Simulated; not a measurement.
Planning a run of the program on MoS2/WS2 (heterobilayer). The input:

```yaml
crystal:
  lattice:
    - [3.1189453554, 0.0, 0.0]
    - [-1.5594726777, 2.7010859108, 0.0]
    - [0.0, 0.0, 41.1]
  atoms:
    - { symbol: Mo, position: [0.3333333333, 0.6666666667, 0.4289280435] }
    - { symbol: S, position: [0.6666666667, 0.3333333333, 0.4668420277] }
    - { symbol: S, position: [0.6666666667, 0.3333333333, 0.3908931614] }
    - { symbol: W, position: [0.6666666667, 0.3333333333, 0.5708338838] }
    - { symbol: S, position: [0.0, 0.0, 0.6091068386] }
    - { symbol: S, position: [0.0, 0.0, 0.5325908099] }
  periodic: [true, true, false]
kpoints:
  mp_grid: { grid: [9, 9, 1] }
hamiltonian:
  xc: pbesol
scf:
  occupations: { method: fixed }
gw:
  n_empty_bands: 277
  ecut_chi: 50
  qp_bands: [v2, c2]
  qp_kpoints: band_edges
  screening: { model: contour_deformation }
```

```sh
dft run input.yaml --threads 3 --pin off --max-ram 92160MiB --backend cuda --events-out ev --progress --plain --runs-dir out --devices 1 --max-vram 13GiB  # rebuilt from the run's record
```

Estimate wall time and host memory on 1 × NVIDIA H100 80GB HBM3 (shared by 6 runs) with 3 threads of AMD EPYC 7R13 (Zen 3), shared host.

It took 32 s; on shared hardware allow 16 s to 64 s. Peak host memory was 1.8 GiB. The sizes that set the cost: 6713 plane waves a state, 12 irreducible k points, 303 bands summed, 269 plane waves in the screening and 11 SCF cycles.

The screening grows as filled bands × empty bands × pairs of k points, times the square of the screening basis for the matrix.

[Paths, hosts, dates, memory and timing lines, banners, echoed tables and standing remarks are left out of the program output.]

[Logs are printed without paths, hosts, clocks, repeated set-up lines and the standing remarks that a program may print on its own settings, such as how far it seeks lower states.]

[Runs of the session that timed out or met a known fault of the program may be left out.]

[Cells called generated may have been cut or substituted from an entry of the Crystallography Open Database or the Materials Project.]

[Hosts, paths, dates, database ids (printed as entryN), source tags and the programs' standing remarks are cut or masked in the printed files.]
